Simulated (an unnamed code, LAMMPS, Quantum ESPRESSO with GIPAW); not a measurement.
# P8O20: from melt to NMR spectrum

Aim: build a small model, relax it by DFT, and compute the NMR parameters of every atom, sorted by its surroundings. The system is a phosphate glass of 28 atoms, P8O20.

### Step 1. A classical quench

A glass has no crystal structure to start from, so one is made by melting and cooling. A pair potential does this in seconds, where DFT would need days.

4 P2O5 are placed at random in a cube, melted at 2600 K and cooled at 20 K/ps under a pair potential with partial charges, then annealed from 600 K and put through a short minimisation. The parameters are a working set for making starting structures, not a validated force field for this composition.

glass.data reads:

```
glass

28 atoms
2 atom types

0 7.3186 xlo xhi
0 7.3186 ylo yhi
0 7.3186 zlo zhi

Masses

1 30.974 # P
2 15.999 # O

Atoms # charge

1 1 3.0000 4.5599 5.8990 0.0148
2 1 3.0000 2.1811 4.9672 1.6750
3 1 3.0000 3.7649 7.3050 1.3274
4 1 3.0000 6.6480 4.9260 1.7512
5 1 3.0000 4.5981 3.8961 5.5242
6 1 3.0000 0.9075 2.7030 0.0025
7 1 3.0000 2.3538 1.0633 3.8074
8 1 3.0000 5.3943 6.3518 1.6297
9 2 -1.2000 6.2111 2.0000 6.2136
10 2 -1.2000 6.6152 0.5361 2.5361
11 2 -1.2000 2.9396 3.3147 4.6429
12 2 -1.2000 6.6141 7.1979 0.6768
13 2 -1.2000 5.7466 6.2767 3.6028
14 2 -1.2000 2.8292 1.5328 6.8029
15 2 -1.2000 2.0615 3.5736 3.1012
16 2 -1.2000 4.6391 1.9552 0.8700
17 2 -1.2000 4.9664 1.1917 3.0522
18 2 -1.2000 0.5791 3.1120 5.0768
19 2 -1.2000 3.1733 5.9415 3.2831
20 2 -1.2000 2.0540 6.5988 0.7534
21 2 -1.2000 6.5607 1.9586 3.5549
22 2 -1.2000 3.5806 0.0083 5.3492
23 2 -1.2000 2.4884 2.9533 1.1863
24 2 -1.2000 2.5345 5.2036 4.7386
25 2 -1.2000 4.9273 5.8566 5.5870
26 2 -1.2000 0.7028 6.5758 2.0872
27 2 -1.2000 0.7570 5.2988 5.9089
28 2 -1.2000 6.9586 3.8808 3.1516
```

in.glass reads:

```
units metal
atom_style charge
boundary p p p
read_data glass.data
pair_style hybrid/overlay coul/dsf 0.25 8.0 pedone 5.5
pair_coeff * * coul/dsf
pair_coeff 1 1 pedone 0 1 1 20 # P-P
pair_coeff 1 2 pedone 0.831326 2.585833 1.80079 1 # P-O
pair_coeff 2 2 pedone 0.042395 1.379316 3.618701 22 # O-O
neigh_modify every 1 delay 0 check yes one 4000
minimize 1e-6 1e-6 300 3000
reset_timestep 0
timestep 0.001
velocity all create 2600 6025 mom yes rot yes
thermo_style custom step temp pe press vol density
thermo 5000
fix 1 all nvt temp 2600 2600 0.1
run 20000
unfix 1
timestep 0.002
thermo 4791
dump 1 all custom 11500 quench.dump id type xs ys zs
dump_modify 1 sort id
fix 2 all nvt temp 2600 300 0.1
run 57500
unfix 2
undump 1
thermo 2500
fix 3 all npt temp 600 300 0.1 iso 1.0 1.0 1.0
run 15000
unfix 3
fix 4 all box/relax iso 0.0
minimize 1e-10 1e-8 2000 20000
write_dump all custom final.dump id type xs ys zs modify sort id
```

Command:

```console
$ lmp -in in.glass -log none -nocite
```

Numbers of over 12 decimals in the logs are rounded to 6 here.

What it wrote:

```text
LAMMPS
  orthogonal box = (0 0 0) to (7.3186 7.3186 7.3186)
  28 atoms
   Step          Temp          E_pair         E_mol          TotEng         Press
         0   0             -224.515        0             -224.515        278061.59
       138   0             -636.82038      0             -636.82038     -10890.185
138 steps with 28 atoms
Minimization stats:
  Stopping criterion = linesearch alpha is zero
  Energy initial, next-to-last, final =
     -224.514995031243  -636.820376528065  -636.820376528065
   Step          Temp          PotEng         Press          Volume        Density
         0   2600          -636.82038      13834.845      391.99816      2.4051324
      5000   1804.6743     -627.04738     -102253.63      391.99816      2.4051324
     10000   2087.2314     -629.82767     -15928.067      391.99816      2.4051324
     15000   2243.3217     -630.46649     -15873.784      391.99816      2.4051324
     20000   2747.282      -626.17466      22490.996      391.99816      2.4051324
20000 steps with 28 atoms
   Step          Temp          PotEng         Press          Volume        Density
     20000   2747.282      -626.17466      22490.996      391.99816      2.4051324
     23955   2508.1214     -631.79259     -53611.011      391.99816      2.4051324
     28746   2087.2769     -631.00483     -28870.693      391.99816      2.4051324
     33537   2210.0625     -631.2575      -68272.501      391.99816      2.4051324
     38328   2002.8626     -631.12465      21472.456      391.99816      2.4051324
     43119   1495.3645     -630.51634     -83886.38       391.99816      2.4051324
     47910   1596.1255     -633.13851     -8869.138       391.99816      2.4051324
     52701   1265.6789     -635.46226     -27938.989      391.99816      2.4051324
     57492   1268.7738     -633.50301     -46663.586      391.99816      2.4051324
     62283   923.17051     -635.76852     -17301.151      391.99816      2.4051324
     67074   741.97255     -635.8722      -167.22789      391.99816      2.4051324
     71865   590.03812     -636.92114     -6806.9899      391.99816      2.4051324
     76656   328.37767     -637.67527     -43864.06       391.99816      2.4051324
     77500   300.42883     -637.99684     -25172.61       391.99816      2.4051324
57500 steps with 28 atoms
   Step          Temp          PotEng         Press          Volume        Density
     77500   300.42883     -637.99684     -25172.61       391.99816      2.4051324
     80000   568.9007      -637.53073      1995.1985      359.07705      2.6256412
     82500   463.52992     -637.79034      52171.234      371.22415      2.5397257
     85000   561.20608     -637.43729     -1520.5609      368.21144      2.5605057
     87500   366.85506     -637.80749     -28589.126      373.44517      2.524621
     90000   480.51509     -637.98802      13354.549      363.2087       2.5957735
     92500   318.43599     -637.7505      -4950.0079      376.74636      2.5024993
15000 steps with 28 atoms
WARNING: Energy due to 1 extra global DOFs will be included in minimizer energies
   Step          Temp          PotEng         Press          Volume        Density
     92500   318.43599     -637.7505      -4950.0079      376.74636      2.5024993
     92576   318.43599     -638.74292      3530.2932      376.49365      2.504179
76 steps with 28 atoms
Minimization stats:
  Stopping criterion = energy tolerance
  Energy initial, next-to-last, final =
     -637.750504081204  -638.742918314077  -638.742918350099
```

### Step 2. Relaxation by DFT

NMR parameters follow bond lengths and angles closely, so the start is relaxed by DFT first. Cell and atoms are free.

This step: DFT, PBE, plane waves, PAW, scalar-relativistic, relaxation; PAW set soft_1 (unnamed code).

input.yaml reads:

```yaml
crystal:
  lattice:
    - [7.2208094451, 0.0, 0.0]
    - [0.0, 7.2208094451, 0.0]
    - [0.0, 0.0, 7.2208094451]
  atoms:
    - { symbol: P, position: [0.395953, 0.847927, 0.77955] }
    - { symbol: P, position: [0.21739, 0.57717, 0.27047] }
    - { symbol: P, position: [0.336577, 0.979684, 0.187109] }
    - { symbol: P, position: [0.791384, 0.543268, 0.306846] }
    - { symbol: P, position: [0.771449, 0.67597, 0.710825] }
    - { symbol: P, position: [0.234446, 0.463302, 0.852532] }
    - { symbol: P, position: [0.613282, 0.288359, 0.798224] }
    - { symbol: P, position: [0.682644, 0.136104, 0.395499] }
    - { symbol: O, position: [0.065358, 0.389669, 0.76617] }
    - { symbol: O, position: [0.73853, 0.334676, 0.329077] }
    - { symbol: O, position: [0.695221, 0.485581, 0.779142] }
    - { symbol: O, position: [0.678215, 0.624651, 0.156394] }
    - { symbol: O, position: [0.835962, 0.001123, 0.389742] }
    - { symbol: O, position: [0.208058, 0.137851, 0.169044] }
    - { symbol: O, position: [0.335084, 0.486894, 0.412295] }
    - { symbol: O, position: [0.6768, 0.187247, 0.963559] }
    - { symbol: O, position: [0.510889, 0.046219, 0.297609] }
    - { symbol: O, position: [0.405274, 0.335131, 0.829074] }
    - { symbol: O, position: [0.267709, 0.789094, 0.264894] }
    - { symbol: O, position: [0.380447, 0.914265, 0.982772] }
    - { symbol: O, position: [0.641854, 0.192392, 0.606731] }
    - { symbol: O, position: [0.321063, 0.977777, 0.64286] }
    - { symbol: O, position: [0.234359, 0.51502, 0.063935] }
    - { symbol: O, position: [0.605045, 0.809652, 0.74038] }
    - { symbol: O, position: [0.945338, 0.739192, 0.795357] }
    - { symbol: O, position: [0.005173, 0.559571, 0.294233] }
    - { symbol: O, position: [0.31238, 0.651093, 0.775007] }
    - { symbol: O, position: [0.763175, 0.632811, 0.499733] }
  symmetry: { detect: false }
kpoints:
  mp_grid: { grid: [2, 2, 2] }
scf:
  occupations: { method: fermi_dirac, width: 0.05 }
hamiltonian:
  xc: pbe
  pseudopotentials: { kind: paw, paw: { folder: soft_1 } }
output:
  forces: true
  stress: true
relax:
  f_tol: 0.04
  max_steps: 100
  escape_saddle: false
  cell: { stress_tol: 0.4, fix: [] }
```

Command:

```console
$ dft run input.yaml --threads 4 --pin off --max-ram 14336MiB --backend cpu --events-out ev --progress --plain --runs-dir out
```

What it wrote:

```text
Engine: dft, aarch64-unknown-linux-gnu
Pseudopotentials: kind: paw
Pseudopotential: P, paw, valence charge 5, recommended cutoff 420 eV (normal), soft_1/P.paw
Pseudopotential: O, paw, valence charge 6, recommended cutoff 420 eV (normal), soft_1/O.paw
Functional definition: PBE
  parameter kappa = 0.804
  parameter beta = 0.066725
  exchange = pbe_x(kappa = kappa, mu = beta*pi^2/3)
  correlation = pbe_c(beta = beta)
Crystal: 28 atoms, lattice volume = 376.494 Å³
Basis set: ecut = 420 eV, 7249 PW (Γ), exchange–correlation on 100×100×100 points (8 copies of the dense FFT grid, shifted against one another)
Bands: 108, of which v1, the nominal top of the filled ones, is band 80 counted from 1 (79 counted from 0)
Symmetry: 1 space group operations
k-points: 8
Non-local potential: P, projectors of the file, l = 0: 2, l = 1: 2, l = 2: 1
Non-local potential: O, projectors of the file, l = 0: 2, l = 1: 2, l = 2: 1
PAW form: soft (Blöchl's): semilocal exchange-correlation on the pseudo side does not see the compensation charge
PAW one-centre angular grid: P, 110 points (default); XC on 64 Gauss nodes
PAW one-centre angular grid: O, 110 points (default); XC on 64 Gauss nodes
Initial density: superposition of atomic densities (chi_scale 0.1, normalization cell, long waves kept (reshape's long-wave potential 0.12 eV rms))
Initial wavefunctions: pseudopotential atomic-orbital guess
Functional: x = pbe(κ = 0.804, μ = 0.219515), c = pbe(β = 0.066725)
SCF iter   1: F=—  HF=-17411.032342 eV  |F-HF|=—  |Δ(HF+E_count)|=         —  Δρ=1.30e-1  dr2=5.65e1  ethr=3.10e-3  ⟨swp⟩=7.5  Hψ=4609  notcnv=0  defer=79
preconditioner: auto → Resta (q_TF=auto, 2.366 Å⁻¹)  ε∞=2.8  [insulator: Δε(μ)=6.212 eV  Ē_g=17.927 eV  σ=0.050 eV  W_gap=1.00  n_scr=80 (ndim 8)  ℏωp=24.2 eV  f_vac=0.134  D(μ)=0.00/eV (n_scr^D=0)  ε∞_Penn≈2.8]
SCF iter   2: F=—  HF=-17395.876794 eV  |F-HF|=—  |Δ(HF+E_count)|=    1.52e1  Δρ=4.73e-2  dr2=3.62e0  ethr=3.10e-3  ⟨swp⟩=5.6  Hψ=2264  notcnv=0  defer=171
SCF iter   3: F=—  HF=-17395.310296 eV  |F-HF|=—  |Δ(HF+E_count)|=   5.66e-1  Δρ=2.12e-2  dr2=1.12e0  ethr=2.27e-3  ⟨swp⟩=3.0  Hψ=1597  notcnv=0  defer=171
SCF iter   4: F=—  HF=-17395.204239 eV  |F-HF|=—  |Δ(HF+E_count)|=   1.06e-1  Δρ=9.97e-3  dr2=2.50e-1  ethr=7.02e-4  ⟨swp⟩=4.9  Hψ=1554  notcnv=0  defer=171
SCF iter   5: F=—  HF=-17395.164820 eV  |F-HF|=—  |Δ(HF+E_count)|=   3.94e-2  Δρ=1.55e-3  dr2=8.30e-3  ethr=1.56e-4  ⟨swp⟩=3.0  Hψ=1667  notcnv=0  defer=174
SCF iter   6: F=—  HF=-17395.171109 eV  |F-HF|=—  |Δ(HF+E_count)|=   6.29e-3  Δρ=6.77e-4  dr2=1.47e-3  ethr=5.19e-6  ⟨swp⟩=2.4  Hψ=1407  notcnv=0  defer=174
SCF iter   7: F=—  HF=-17395.171033 eV  |F-HF|=—  |Δ(HF+E_count)|=   7.56e-5  Δρ=2.48e-4  dr2=2.25e-4  ethr=9.20e-7  ⟨swp⟩=3.0  Hψ=1312  notcnv=0  defer=174
SCF iter   8: F=—  HF=-17395.171065 eV  |F-HF|=—  |Δ(HF+E_count)|=   3.16e-5  Δρ=7.56e-5  dr2=2.12e-5  ethr=1.41e-7  ⟨swp⟩=2.9  Hψ=1304  notcnv=0  defer=174
SCF iter   9: F=—  HF=-17395.170198 eV  |F-HF|=—  |Δ(HF+E_count)|=   8.67e-4  Δρ=4.19e-5  dr2=5.56e-6  ethr=1.32e-8  ⟨swp⟩=2.9  Hψ=1420  notcnv=0  defer=174
SCF iter  10: F=—  HF=-17395.170199 eV  |F-HF|=—  |Δ(HF+E_count)|=   2.02e-7  Δρ=9.00e-6  dr2=3.05e-7  ethr=3.48e-9  ⟨swp⟩=2.5  Hψ=1186  notcnv=0  defer=174
SCF iter  11: F=—  HF=-17395.170199 eV  |F-HF|=—  |Δ(HF+E_count)|=   1.46e-7  Δρ=8.04e-6  dr2=1.90e-7  ethr=6.25e-11  ⟨swp⟩=6.5  Hψ=3267  notcnv=0
SCF iter  12: F=-17395.170199 eV  HF=-17395.170199 eV  |F-HF|=1.96e-9  |Δ(HF+E_count)|=   3.68e-8  Δρ=1.54e-6  dr2=7.68e-9  ethr=6.25e-11  ⟨swp⟩=4.0  Hψ=3201  notcnv=0
SCF 1 converged in 12 iterations: F = -17395.170199 eV  dr2 = 7.68e-9
[... from here on, the SCF cycles and remarks between the steps are left out, and one step in 2 is shown ...]
[...]
SCF converged after 5 iterations
Free energy (F): -17398.208662 eV
Harris-Foulkes:  -17398.208662 eV  (|F-HF|=5.99e-9)
Internal energy: -17398.208662 eV  (E = F + TS)
E sigma→0 (E₀):  -17398.208662 eV
Fermi energy:    3.219584 eV
--- Per-component energies (eV) ---
  E_band       = -1136.789492
  E_kinetic    = 4014.890705
  E_local      = -12932.289851  (includes V_loc(G=0)·N_el)
  E_nonlocal   = 1281.023722
  E_hartree    = 4882.742796
  E_xc         = -2025.877917
  E_vxc        = -2328.824110  (∫ρ·V_xc dr)
  E_paw        = -7724.914749  (= ΣΔE_a)
  E_vpaw       = -937.095682  (= ΣTr[D̂ρ^β])
  E_aug_tail   = 0.015596  (compensation charges beyond the density's cutoff)
  E_ewald      = -4893.798964
  E_smearing   = -0.000000  (= −TS)
  E_closure    = -0.000000  (closes the sum)
  Σ components = -17398.208662   (vs F -17398.208662, Δ=0.00e0)
--- Forces (eV/Å), atoms counted from 1 ---
  atom   1  P      0.00521041     0.01195855    -0.01506309
  atom   2  P      0.01254442    -0.00561629     0.00339789
  atom   3  P      0.01076937     0.00127319     0.00973608
  atom   4  P      0.00361336     0.00995003    -0.02177731
  atom   5  P      0.00058141     0.00498441    -0.00293476
  atom   6  P      0.00625201     0.00197579     0.00013278
  atom   7  P     -0.00779241     0.00827360     0.00500219
  atom   8  P     -0.00392779    -0.02281854     0.01030235
  atom   9  O      0.00052266    -0.00439336    -0.00575956
  atom  10  O     -0.00321165     0.00826743    -0.00753264
  atom  11  O     -0.00372212    -0.00515430    -0.01763423
  atom  12  O      0.00207645    -0.00829992     0.01223739
  atom  13  O     -0.01507526     0.01194565    -0.00452763
  atom  14  O      0.00516520    -0.00773710     0.00479267
[...]
atom  24  O     -0.00027596    -0.01468533     0.01230487
  atom  25  O     -0.01027418    -0.00053238     0.00623561
  atom  26  O      0.00316749    -0.00491830     0.00469898
  atom  27  O     -0.01489795    -0.00484864     0.00513000
  atom  28  O      0.00133500    -0.00444158     0.00796090
  max |Σ_I F_I| component: 1.06e-5 eV/Å
--- Stress (GPa, compression-positive) ---
        0.026525      -0.128248       0.121163
       -0.128251       0.026230      -0.114229
        0.121162      -0.114227       0.051638
  P = ⅓ Tr σ = 0.0348 GPa (0.348 kbar)
--- Relaxed structure (26 steps of the walk, 25 accepted, 3 SCFs on fresh bases) ---
  F+E_penalty+E_count = -17398.20866164 eV   max|allowed force component| = 2.282e-2 eV/Å   (the final SCF, on the basis selected at the relaxed cell)
  cell:  # Å, volume = 421.7343 Å³
    - [7.361837, -0.758281, 0.315174]
    - [-0.758281, 7.645474, -0.708416]
    - [0.315174, -0.708416, 7.644078]
  atoms:
    - { symbol: P, position: [0.451384, 0.825704, 0.821034] }
    - { symbol: P, position: [0.185645, 0.590080, 0.242543] }
    - { symbol: P, position: [0.313798, 0.965506, 0.187023] }
    - { symbol: P, position: [0.776212, 0.520237, 0.308090] }
    - { symbol: P, position: [0.799767, 0.684509, 0.692606] }
    - { symbol: P, position: [0.253249, 0.442984, 0.847547] }
    - { symbol: P, position: [0.613128, 0.325271, 0.800418] }
    - { symbol: P, position: [0.634741, 0.161288, 0.419938] }
    - { symbol: O, position: [0.128588, 0.318473, 0.726550] }
    - { symbol: O, position: [0.672848, 0.315016, 0.296924] }
    - { symbol: O, position: [0.747169, 0.514417, 0.790253] }
    - { symbol: O, position: [0.743680, 0.604778, 0.162862] }
    - { symbol: O, position: [0.788312, 0.074526, 0.434573] }
    - { symbol: O, position: [0.223050, 0.098723, 0.139190] }
    - { symbol: O, position: [0.341063, 0.549801, 0.319845] }
    - { symbol: O, position: [0.696199, 0.209353, 0.884770] }
    - { symbol: O, position: [0.453933, 0.030479, 0.342350] }
    - { symbol: O, position: [0.427974, 0.376366, 0.904150] }
    - { symbol: O, position: [0.175808, 0.799826, 0.257363] }
    - { symbol: O, position: [0.439459, 0.861543, 1.035019] }
    - { symbol: O, position: [0.548309, 0.265121, 0.599740] }
    - { symbol: O, position: [0.386959, 0.947808, 0.728931] }
    - { symbol: O, position: [0.157549, 0.515433, 0.034921] }
    - { symbol: O, position: [0.665901, 0.815380, 0.787412] }
    - { symbol: O, position: [0.995071, 0.764278, 0.693215] }
    - { symbol: O, position: [-0.011205, 0.510647, 0.330140] }
    - { symbol: O, position: [0.348930, 0.621408, 0.769712] }
    - { symbol: O, position: [0.711536, 0.612735, 0.501945] }
```

The job ended after 2.8 min (4 threads of Arm Neoverse V1, shared host; peak memory 1.3 GiB; 11 min of CPU time).

Relaxation path (22 of 29):

| step | energy less that of the first step (eV) | largest force component (eV/Å) | pressure (GPa) | volume (Å³) |
| --- | --- | --- | --- | --- |
| 1 | 0.0000 | 3.0378 | 3.91 | 376.49 |
| 2 | -0.9566 | 2.2468 | 1.97 | 387.69 |
| 4 | -1.9152 | 0.3956 | -0.56 | 393.01 |
| 5 | -2.0840 | 0.3333 | -0.23 | 389.46 |
| 6 | -2.2485 | 0.3111 | -0.01 | 389.96 |
| 8 | -2.4385 | 0.4000 | -0.89 | 391.78 |
| 9 | -2.5557 | 0.2103 | -0.26 | 391.96 |
| 10 | -2.5765 | 0.2722 | 0.20 | 386.58 |
| 12 | -2.6186 | 0.0517 | 0.02 | 390.29 |
| 13 | -2.6169 | 0.1417 | -0.18 | 391.09 |
| 14 | -2.6183 | 0.0313 | 0.03 | 391.15 |
| 16 | -2.8723 | 0.1500 | 0.39 | 402.90 |
| 17 | -2.8523 | 0.3979 | -0.24 | 414.03 |
| 18 | -2.8704 | 0.1403 | 0.07 | 411.30 |
| 20 | -2.8752 | 0.0303 | -0.02 | 412.46 |
| 21* | -2.9776 | 0.0311 | 0.17 | 412.46 |
| 22 | -2.9921 | 0.0523 | 0.05 | 421.17 |
| 24 | -2.9845 | 0.3653 | -0.54 | 424.49 |
| 25 | -2.9918 | 0.0518 | 0.09 | 424.01 |
| 26 | -2.9977 | 0.0258 | 0.00 | 422.46 |
| 28 | -3.0010 | 0.0226 | -0.04 | 421.73 |
| 29* | -3.0385 | 0.0228 | 0.03 | 421.73 |

Relaxation steps marked * repeat the geometry before them on a plane-wave basis chosen anew for their cell, so energy and pressure can jump there. Other such steps can lie between the rows shown. Relaxation step 24 was tried and not accepted.

| cell as run | before | after | change |
| --- | --- | --- | --- |
| a (Å) | 7.221 | 7.407 | +2.6 % |
| b (Å) | 7.221 | 7.716 | +6.9 % |
| c (Å) | 7.221 | 7.683 | +6.4 % |
| α (°) | 90.00 | 100.76 | +12.0 % |
| β (°) | 90.00 | 84.69 | -5.9 % |
| γ (°) | 90.00 | 101.71 | +13.0 % |
| volume (Å³/atom) | 13.45 | 15.06 | +12.0 % |

The atoms that moved most (Å, as changes of fractional coordinates times the final cell):

| atom | dx | dy | dz | length |
| --- | --- | --- | --- | --- |
| O21 | -0.746 | 0.632 | -0.134 | 0.987 |
| O22 | 0.535 | -0.340 | 0.700 | 0.944 |
| O15 | -0.033 | 0.542 | -0.749 | 0.925 |
| O25 | 0.315 | 0.226 | -0.783 | 0.874 |
| O20 | 0.491 | -0.485 | 0.455 | 0.827 |
| O9 | 0.507 | -0.564 | -0.232 | 0.793 |
| O13 | -0.392 | 0.566 | 0.276 | 0.741 |
| O19 | -0.687 | 0.157 | -0.094 | 0.711 |

Final coordinates:

```
P O
1.0
     7.36184   -0.75828    0.31517
    -0.75828    7.64547   -0.70842
     0.31517   -0.70842    7.64408
P O
8 20
Direct
  0.45138 0.82570 0.82103
  0.18564 0.59008 0.24254
  0.31380 0.96551 0.18702
  0.77621 0.52024 0.30809
  0.79977 0.68451 0.69261
  0.25325 0.44298 0.84755
  0.61313 0.32527 0.80042
  0.63474 0.16129 0.41994
  0.12859 0.31847 0.72655
  0.67285 0.31502 0.29692
  0.74717 0.51442 0.79025
  0.74368 0.60478 0.16286
  0.78831 0.07453 0.43457
  0.22305 0.09872 0.13919
  0.34106 0.54980 0.31984
  0.69620 0.20935 0.88477
  0.45393 0.03048 0.34235
  0.42797 0.37637 0.90415
  0.17581 0.79983 0.25736
  0.43946 0.86154 0.03502
  0.54831 0.26512 0.59974
  0.38696 0.94781 0.72893
  0.15755 0.51543 0.03492
  0.66590 0.81538 0.78741
  0.99507 0.76428 0.69321
  0.98880 0.51065 0.33014
  0.34893 0.62141 0.76971
  0.71154 0.61273 0.50194
```

(Part 1 of 3 ends here.)

[Banner, clock, file and message-heading lines were taken out of the pw.x and gipaw.x logs.]

[Logs are printed without paths, hosts, clocks, repeated set-up lines and the standing remarks that a program may print on its own settings, such as how far it seeks lower states.]

[Hosts, paths, dates, database ids (printed as entryN), source tags and the programs' standing remarks are cut or masked in the printed files.]

[Where a shifted k mesh is named, it is that of the shielding runs; field gradients and relaxations by the unnamed code can have run on the unshifted mesh.]

[This study's Quantum ESPRESSO runs used a patched development version (8.0dev).]
